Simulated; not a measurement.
# Simulated STM of Co monolayer on Mo(110), started ferromagnetic, part 3 of 4

What would an STM show on Co monolayer on Mo(110), started ferromagnetic at several biases?

Plane-wave DFT, PBE, built-in PAW (the session's first sound run).

So far, work function, upper face (eV): step 2 (relaxation) 4.30.

## Step 3: Band densities for the images (continued)

Level of this step: plane-wave DFT, PBE, built-in PAW; Tersoff-Hamann images.

Density over a1 and a2. Constant height 5 Å over the top atom, sample bias -0.2 V.

Ten even steps from '_' (6.96 × 1e-7 e/Å³) to '@' (7.03 × 1e-7 e/Å³):
```
%%%%%%@@@@@@@@@@%%##**==::..______..::==**##%%@@@@@@@@@@%%%%
%%%%%%@@@@@@@@@@%%##**==--..______..--==**##%%@@@@@@@@@@%%%%
####%%%%@@@@@@@@%%##**++--::......::--++**##%%@@@@@@@@%%%%##
**####%%%%%%@@@@%%##**++==--::::::--==++**##%%@@@@%%%%%%####
******####%%%%%%%%%%##**++==------==++**##%%%%%%%%%%####****
==++++**####%%%%%%%%####**++++==++++**####%%%%%%%%####**++++
----==++**##%%%%%%%%%%####**********####%%%%%%%%%%##**++==--
::::--==++**##%%@@@@%%%%%%####**####%%%%%%@@@@%%##**++==--::
....::--++**##%%@@@@@@@@%%%%######%%%%@@@@@@@@%%##**++--::..
____..--==**##%%@@@@@@@@@@%%%%%%%%%%@@@@@@@@@@%%##**==--..__
____..::==**##%%@@@@@@@@@@%%%%%%%%%%@@@@@@@@@@%%##**==::..__
____..::==++##%%@@@@@@@@@@%%%%%%%%%%@@@@@@@@@@%%##++==::..__
____..::==**##%%@@@@@@@@@@%%%%%%%%%%@@@@@@@@@@%%##**==::..__
____..--==**##%%@@@@@@@@@@%%%%%%%%%%@@@@@@@@@@%%##**==--..__
....::--++**##%%@@@@@@@@%%%%######%%%%@@@@@@@@%%##**++--::..
::::--==++**##%%@@@@%%%%%%####**####%%%%%%@@@@%%##**++==--::
----==++**##%%%%%%%%%%####**********####%%%%%%%%%%##**++==--
==++++**####%%%%%%%%####**++++==++++**####%%%%%%%%####**++++
******####%%%%%%%%%%##**++==------==++**##%%%%%%%%%%####****
**####%%%%%%@@@@%%##**++==--::::::--==++**##%%@@@@%%%%%%####
####%%%%@@@@@@@@%%##**++--::......::--++**##%%@@@@@@@@%%%%##
%%%%%%@@@@@@@@@@%%##**==--..______..--==**##%%@@@@@@@@@@%%%%
%%%%%%@@@@@@@@@@%%##**==::..______..::==**##%%@@@@@@@@@@%%%%
%%%%%%@@@@@@@@@@%%##++==::..______..::==++##%%@@@@@@@@@@%%%%
```
Columns: a1 from 0 to 0.967; rows upwards: a2 from 0 to 0.958.

The local density of states 4 A over the top atom by energy, zero at the Fermi level; values in e/(Å³ eV):

| energy (eV) | mean over the cell | over the first top atom | over the second top atom | over Co (atom 9) | over Mo (atom 7) |
| --- | --- | --- | --- | --- | --- |
| -1.90 | 9.7e-6 | 9.4e-6 | 9.4e-6 | 9.4e-6 | 9.8e-6 |
| -1.70 | 8.3e-6 | 7.9e-6 | 7.9e-6 | 7.9e-6 | 8.5e-6 |
| -1.50 | 7.0e-6 | 7.1e-6 | 7.1e-6 | 7.1e-6 | 6.9e-6 |
| -1.30 | 1.5e-5 | 1.4e-5 | 1.4e-5 | 1.4e-5 | 1.5e-5 |
| -1.10 | 2.6e-5 | 2.4e-5 | 2.4e-5 | 2.4e-5 | 2.7e-5 |
| -0.90 | 1.7e-5 | 1.5e-5 | 1.5e-5 | 1.5e-5 | 1.8e-5 |
| -0.70 | 3.8e-5 | 3.8e-5 | 3.8e-5 | 3.8e-5 | 3.8e-5 |
| -0.50 | 3.7e-5 | 3.6e-5 | 3.6e-5 | 3.6e-5 | 3.6e-5 |
| -0.30 | 4.5e-5 | 4.6e-5 | 4.6e-5 | 4.6e-5 | 4.4e-5 |
| -0.10 | 3.6e-5 | 3.6e-5 | 3.6e-5 | 3.6e-5 | 3.5e-5 |
| 0.10 | 5.3e-5 | 5.4e-5 | 5.4e-5 | 5.4e-5 | 5.3e-5 |
| 0.30 | 9.9e-5 | 9.9e-5 | 9.9e-5 | 9.9e-5 | 9.7e-5 |
| 0.50 | 1.7e-4 | 1.7e-4 | 1.7e-4 | 1.7e-4 | 1.7e-4 |
| 0.70 | 1.8e-4 | 1.8e-4 | 1.8e-4 | 1.8e-4 | 1.8e-4 |
| 0.90 | 1.4e-4 | 1.4e-4 | 1.4e-4 | 1.4e-4 | 1.4e-4 |
| 1.10 | 1.4e-4 | 1.4e-4 | 1.4e-4 | 1.4e-4 | 1.4e-4 |
| 1.30 | 1.8e-4 | 1.8e-4 | 1.8e-4 | 1.8e-4 | 1.8e-4 |
| 1.50 | 2.9e-4 | 2.9e-4 | 2.9e-4 | 2.9e-4 | 2.9e-4 |
| 1.70 | 2.3e-4 | 2.3e-4 | 2.3e-4 | 2.3e-4 | 2.3e-4 |
| 1.90 | 2.5e-4 | 2.6e-4 | 2.6e-4 | 2.6e-4 | 2.5e-4 |

Table of spin polarisation of the vacuum states at 4 A by energy, zero at the Fermi level:

| energy (eV) | mean over the cell | over the first top atom | over the second top atom | over Co (atom 9) | over Mo (atom 7) |
| --- | --- | --- | --- | --- | --- |
| -1.90 | 0.565 | 0.566 | 0.566 | 0.566 | 0.557 |
| -1.70 | 0.549 | 0.533 | 0.533 | 0.533 | 0.552 |
| -1.50 | 0.475 | 0.503 | 0.503 | 0.503 | 0.452 |
| -1.30 | 0.136 | 0.209 | 0.209 | 0.209 | 0.0756 |
| -1.10 | -0.482 | -0.425 | -0.425 | -0.425 | -0.530 |
| -0.90 | -0.485 | -0.431 | -0.431 | -0.431 | -0.520 |
| -0.70 | -0.313 | -0.300 | -0.300 | -0.300 | -0.316 |
| -0.50 | 0.163 | 0.180 | 0.180 | 0.180 | 0.164 |
| -0.30 | 0.119 | 0.128 | 0.128 | 0.128 | 0.128 |
| -0.10 | 0.0859 | 0.0916 | 0.0916 | 0.0916 | 0.0943 |
| 0.10 | 0.191 | 0.183 | 0.183 | 0.183 | 0.192 |
| 0.30 | -0.327 | -0.332 | -0.332 | -0.332 | -0.324 |
| 0.50 | 0.0776 | 0.0745 | 0.0745 | 0.0745 | 0.0781 |
| 0.70 | -0.450 | -0.453 | -0.453 | -0.453 | -0.449 |
| 0.90 | -0.348 | -0.354 | -0.354 | -0.354 | -0.343 |
| 1.10 | -0.105 | -0.116 | -0.116 | -0.116 | -0.0966 |
| 1.30 | 0.203 | 0.195 | 0.195 | 0.195 | 0.211 |
| 1.50 | 0.198 | 0.199 | 0.199 | 0.199 | 0.197 |
| 1.70 | 0.0311 | 0.0319 | 0.0319 | 0.0319 | 0.0305 |
| 1.90 | 0.0810 | 0.0850 | 0.0850 | 0.0850 | 0.0774 |

States from -1.5 to 0 eV. The planar mean of the window's density by height over the top atom:

| height over the top atom (Å) | planar mean of the window's density (e/Å³) |
| --- | --- |
| 1.50 | 0.0155 |
| 1.75 | 0.00880 |
| 2.00 | 0.00490 |
| 2.25 | 0.00273 |
| 2.50 | 0.00152 |
| 2.75 | 8.5e-4 |
| 3.00 | 4.7e-4 |
| 3.25 | 2.6e-4 |
| 3.50 | 1.4e-4 |
| 3.75 | 7.9e-5 |
| 4.00 | 4.3e-5 |
| 4.25 | 2.4e-5 |
| 4.50 | 1.3e-5 |
| 4.75 | 7.1e-6 |
| 5.00 | 3.9e-6 |
| 5.25 | 2.1e-6 |
| 5.50 | 1.2e-6 |
| 5.75 | 6.3e-7 |
| 6.00 | 3.4e-7 |
| 6.25 | 1.9e-7 |
| 6.50 | 1.0e-7 |
| 6.75 | 5.6e-8 |
| 7.00 | 3.1e-8 |

Projected DOS per atom over height of the atomic layer and energy from the Fermi level. Layers: Mo2 Mo2 Mo2 Mo2 Co2 from below.

Ten even steps from '_' (0.18 states/eV) to '@' (3.27 states/eV), each cell a mean:
```
..::....__
::::::..__
--==++==__
========__
++====++__
========..
--------::
--::..::==
--....::++
::__....**
--__....==
--..::::@@
++::--..@@
==----::##
------::%%
==------**
==++======
..------::
--==--==::
::==--++::
..------__
__::----__
```
Columns: height of the atomic layer (Å) from 8.5 to 17.1 (not evenly spaced); rows upwards: energy from the Fermi level (eV) from -4.97 to 3.36.

Site moment by atom:

| atom | site moment (μB) |
| --- | --- |
| Mo1 | 0.00 |
| Mo2 | 0.00 |
| Mo3 | 0.00 |
| Mo4 | 0.00 |
| Mo5 | -0.02 |
| Mo6 | -0.02 |
| Mo7 | -0.01 |
| Mo8 | -0.01 |
| Co9 | 1.43 |
| Co10 | 1.43 |

Spin density in the ca plane at fractional y = 0.000, with atoms of Mo and Co within 0.2 Å of it.

Values in e/Å³, 7 rows by 16 columns, each cell a mean:
```
0.0 0.0 0.0 0.0 0.0 0.0 0.0 0.0 0.4 0.7 0.0 0.0 0.0 0.0 0.0 0.0
0.0 0.0 0.0 0.0 0.0 0.0 0.0 0.0 0.0 0.0 0.0 0.0 0.0 0.0 0.0 0.0
0.0 0.0 0.0 0.0 0.0 0.0 0.0 0.0 0.0 0.0 0.0 0.0 0.0 0.0 0.0 0.0
0.0 0.0 0.0 0.0 0.0 0.0 0.0 0.0 0.0 0.0 0.0 0.0 0.0 0.0 0.0 0.0
0.0 0.0 0.0 0.0 0.0 0.0 0.0 0.0 0.0 0.0 0.0 0.0 0.0 0.0 0.0 0.0
0.0 0.0 0.0 0.0 0.0 0.0 0.0 0.0 0.0 0.1 0.0 0.0 0.0 0.0 0.0 0.0
0.0 0.0 0.0 0.0 0.0 0.0 0.0 0.0 0.8 1.4 0.0 0.0 0.0 0.0 0.0 0.0
```
Columns run along c (16.0 Å, from fractional 0.32 to 0.94 of the cell), rows up along a (4.5 Å). Atoms in or near the plane, at fractional coordinates: Mo at (0.33, 0.00), Mo at (0.42, 0.50), Mo at (0.51, 0.00), Mo at (0.59, 0.50), Co at (0.67, 0.00).

Band density in the ca plane at fractional y = 0.000, with atoms of Mo and Co within 0.2 Å of it.

Ten steps, logarithmic in the rise over the least value, from '0' (0.0 Å⁻³) to '9' (1.1 Å⁻³), each cell a mean:
```
33320000000122211000002688620000000000000000
22210000000012110000001444420000000000000000
11100000000001000001101111110000000000000000
11000011100000000011110000000000000000000000
11001122210000000122211000000000000000000000
11001222220000001222221000000000000000000000
11001122210000000122221000000000000000000000
11000111110000000012110000000000000000000000
11000001000000000001100111100000000000000000
12100000000011100000001222310000000000000000
23310000000122210000002577521000000000000000
33321000001222221000001699620000000000000000
```
Columns run along c (16.0 Å, from fractional 0.32 to 0.94 of the cell), rows up along a (4.5 Å). Atoms in or near the plane, at fractional coordinates: Mo at (0.33, 0.00), Mo at (0.42, 0.50), Mo at (0.51, 0.00), Mo at (0.59, 0.50), Co at (0.67, 0.00).

Band density in the ca plane at fractional y = 0.000, with atoms of Mo and Co within 0.2 Å of it.

Values in Å⁻³, 7 rows by 16 columns, each cell a mean:
```
0.1 0.0 0.0 0.0 0.1 0.0 0.0 0.0 0.4 0.6 0.0 0.0 0.0 0.0 0.0 0.0
0.0 0.0 0.0 0.0 0.0 0.0 0.0 0.0 0.0 0.0 0.0 0.0 0.0 0.0 0.0 0.0
0.0 0.0 0.0 0.0 0.0 0.0 0.0 0.1 0.0 0.0 0.0 0.0 0.0 0.0 0.0 0.0
0.0 0.0 0.1 0.0 0.0 0.0 0.1 0.1 0.0 0.0 0.0 0.0 0.0 0.0 0.0 0.0
0.0 0.0 0.0 0.0 0.0 0.0 0.0 0.0 0.0 0.0 0.0 0.0 0.0 0.0 0.0 0.0
0.1 0.0 0.0 0.0 0.0 0.0 0.0 0.0 0.1 0.1 0.0 0.0 0.0 0.0 0.0 0.0
0.1 0.0 0.0 0.0 0.1 0.1 0.0 0.0 0.6 1.1 0.0 0.0 0.0 0.0 0.0 0.0
```
Columns run along c (16.0 Å, from fractional 0.32 to 0.94 of the cell), rows up along a (4.5 Å). Atoms in or near the plane, at fractional coordinates: Mo at (0.33, 0.00), Mo at (0.42, 0.50), Mo at (0.51, 0.00), Mo at (0.59, 0.50), Co at (0.67, 0.00).

By hand: a state at energy E under a flat barrier decays with κ = 0.512 √(barrier in eV) Å⁻¹. For the window at +0.2 V the mean barrier is 4.29 − (+0.10) = 4.19 eV, so κ = 1.05 Å⁻¹ for states at the zone centre; the fit gives 1.13 Å⁻¹. It is larger, as for states with momentum along the surface, which decay faster.

Over the biases and setpoints the corrugation runs from 0.0018 to 0.058 Å.

## Step 4: Varying the input

A run with a changed input: it repeats the earlier run that gave the images with kpoints.mp_grid.grid from [14, 20, 1] to [4, 5, 1]; its output block differs too.

input.yaml reads:

```yaml
crystal:
  lattice:
    - [4.4547727215, 0.0, 0.0]
    - [0.0, 3.15, 0.0]
    - [0.0, 0.0, 25.66655784]
  atoms:
    - { symbol: Mo, position: [0.0, 0.0, 0.3311702353] }
    - { symbol: Mo, position: [0.5, 0.5, 0.3311702353] }
    - { symbol: Mo, position: [0.0, 0.5, 0.4179518901] }
    - { symbol: Mo, position: [0.5, 0.0, 0.4179518901] }
    - { symbol: Mo, position: [0.0, 0.0, 0.5052897962] }
    - { symbol: Mo, position: [0.5, 0.5, 0.5052897962] }
    - { symbol: Mo, position: [0.0, 0.5, 0.5927360429] }
    - { symbol: Mo, position: [0.5, 0.0, 0.5927360429] }
    - { symbol: Co, position: [0.0, 0.0, 0.6664816784], spin: 3.0 }
    - { symbol: Co, position: [0.5, 0.5, 0.6664816784], spin: 3.0 }
magnetization:
  spin_polarized: true
kpoints:
  mp_grid: { grid: [4, 5, 1] }
hamiltonian:
  xc: pbe
scf:
  occupations: { method: fermi_dirac, width: 0.05 }
  convergence: { dr2_threshold: 1.0e-09 }
  n_extra_bands: 22
efield:
  axis: 3
  dipole_correction: true
  ramp_position: 0.97
  ramp_width: 0.06
output:
  band_densities: [{ e_range: [-0.7, 0] }, { e_range: [0, 0.7] }]
  write_potential: true
  write_density: true
  volumetric_format: npy
```

Command:

```sh
$ dft run input.yaml --threads 4 --pin off --max-ram 6144MiB --backend cpu --events-out ev --progress --plain --runs-dir out
```

Numbers of over 12 decimals in the logs are rounded to 6 here.

What it wrote:

```text
[...]
Crystal: 10 atoms, lattice volume = 360.167 Å³
Basis set: ecut = 420 eV, 7057 PW (Γ)
Bands: 95, of which v1, the nominal top of the filled ones, is band 73 counted from 1 (72 counted from 0)
Symmetry: 8 space group operations
k-points: 9 of 20
[...]
Starting moments: Σ|m| = 6 μB on 2 of 10 sites
[...]
SCF iter   1: F=—  HF=-49900.129821 eV  |F-HF|=—  |Δ(HF+E_count)|=         —  Δρ=4.48e-2 (↑4.03e-2 ↓4.48e-2)  dr2=5.48e1  dr2_m=2.45e0  M=4.058 μB ∫|m|=4.358 μB  β_m=0.93  ethr=3.10e-3  p=-0.000 e·Å  D=-1.08e-6 V/Å  ΔV_dip=0.00 eV  dr2_dipole=1.27e1  V_vac-E_F(+/−)=6.41/6.41 eV  ⟨swp⟩=8.1  Hψ=7531  notcnv=0  defer=19
[...]
SCF iter  19: F=-49895.351405 eV  HF=-49895.351405 eV  |F-HF|=4.00e-10  |Δ(HF+E_count)|=  2.91e-11  Δρ=5.26e-8 (↑3.49e-8 ↓5.26e-8)  dr2=6.03e-11  dr2_m=3.82e-12  M=2.985 μB ∫|m|=3.513 μB  ethr=1.00e-12  p=0.016 e·Å  D=7.99e-3 V/Å  ΔV_dip=-0.21 eV  dr2_dipole=2.15e-11  V_vac-E_F(+/−)=4.33/4.53 eV  ⟨swp⟩=9.6  Hψ=5613  notcnv=0
SCF 1 converged in 19 iterations: F = -49895.351405 eV  dr2 = 6.03e-11
[...]
SCF converged after 19 iterations
Magnetization: 2.9847 μB (74.4924 up, 71.5076 down)
Absolute magnetization: 3.5254 μB (∫|ρ↑−ρ↓|, with the PAW one-centre terms)
[...]
Per-site moments (μB) at R_I (Å): [(0.00514152, 1.125292), (0.00514152, 1.125292), (-0.00320552, 1.125292), (-0.00320552, 1.125292), (-0.017092, 1.125292), (-0.017092, 1.125292), (0.010650, 1.015731), (0.010650, 1.015731), (1.514877, 1.015731), (1.514877, 1.015731)]
Free energy (F): -49895.351405 eV
[...]
Internal energy: -49895.285329 eV  (E = F + TS)
E sigma→0 (E₀):  -49895.318367 eV
Entropy (-TS):   -0.066076 eV (-6.608 meV/atom)
Fermi energy:    5.904369 eV
Dipole field:    D = 0.007983 V/Å  (p = 0.015890 e·Å, saw-weighted, corrected)
Work function:   Φ+ = 4.3278 eV   Φ− = 4.5327 eV
[...]
--- Band table (eV; the first three rows and the last of 18) ---
  k-point 0 ↑: bands = [... 69 lower, 5.0361, 5.1966, 5.2347, 6.0783, 6.4508, 6.4940, 6.5810, 6.8345, ... 18 higher]
  k-point 1 ↑: bands = [... 69 lower, 4.7168, 5.0176, 5.2519, 5.3708, 5.9235, 6.2579, 6.6382, 6.7073, ... 18 higher]
  k-point 2 ↑: bands = [... 69 lower, 4.4844, 4.7144, 4.7861, 5.1116, 5.3511, 5.5822, 5.6232, 5.9534, ... 18 higher]
  k-point 8 ↓: bands = [... 69 lower, 5.8943, 6.3355, 6.3355, 6.6042, 6.6042, 7.2181, 7.2181, 7.2585, ... 18 higher]
--- Band densities, each state counted as filled ---
  window                                       electrons  max residual (eV)  cut levels
  e_range: [-0.7, 0]                 3.050000 + 4.250000             2.4e-6           0
  e_range: [0, 0.7]                  3.200000 + 4.750000             4.9e-4           0
```

It took 31 s on 4 threads of Arm Neoverse V2, shared host; peak memory 1.4 GiB; 2 min of CPU time.

| quantity | this run | earlier run | difference |
| --- | --- | --- | --- |
| work function, upper face (eV) | 4.328 | 4.287 | 0.041 |
| work function, lower face (eV) | 4.533 | 4.605 | -0.072 |
| dipole along the normal (e·Å) | 0.01589 | 0.02466 | -0.0088 |
| total moment (μB) | 2.985 | 2.708 | 0.28 |
| decay constant at -0.7 V (Å⁻¹) | 1.152 | 1.160 | -0.0081 |
| corrugation at -0.7 V, setpoint from 3 Å (Å) | 0.03354 | 0.04868 | -0.015 |
| corrugation at -0.7 V, setpoint from 3 Å, polarised tip (Å) | 0.03335 | 0.04985 | -0.016 |
| decay constant at +0.7 V (Å⁻¹) | 1.029 | 1.018 | 0.011 |
| corrugation at +0.7 V, setpoint from 3 Å (Å) | 0.05890 | 0.04839 | 0.011 |

What moves beyond 0.01 in its unit (for the dipole 0.5 % and 5e-5 e·Å, for corrugations under 0.1 Å a tenth of their size): dipole along the normal (-0.00877 e·Å), total moment (+0.277 μB), work function, lower face (-0.0722 eV), work function, upper face (+0.0409 eV) and corrugation at -0.7 V, setpoint from 3 Å, polarised tip (-0.0165 Å), among others.

The change shows in the results, which are not taken further.

(Part 3 of 4 ends here.)

[Logs are printed without paths, hosts, clocks, repeated set-up lines and the standing remarks that a program may print on its own settings, such as how far it seeks lower states.]

[Hosts, paths, dates, database ids (printed as entryN), source tags and the programs' standing remarks are cut or masked in the printed files.]
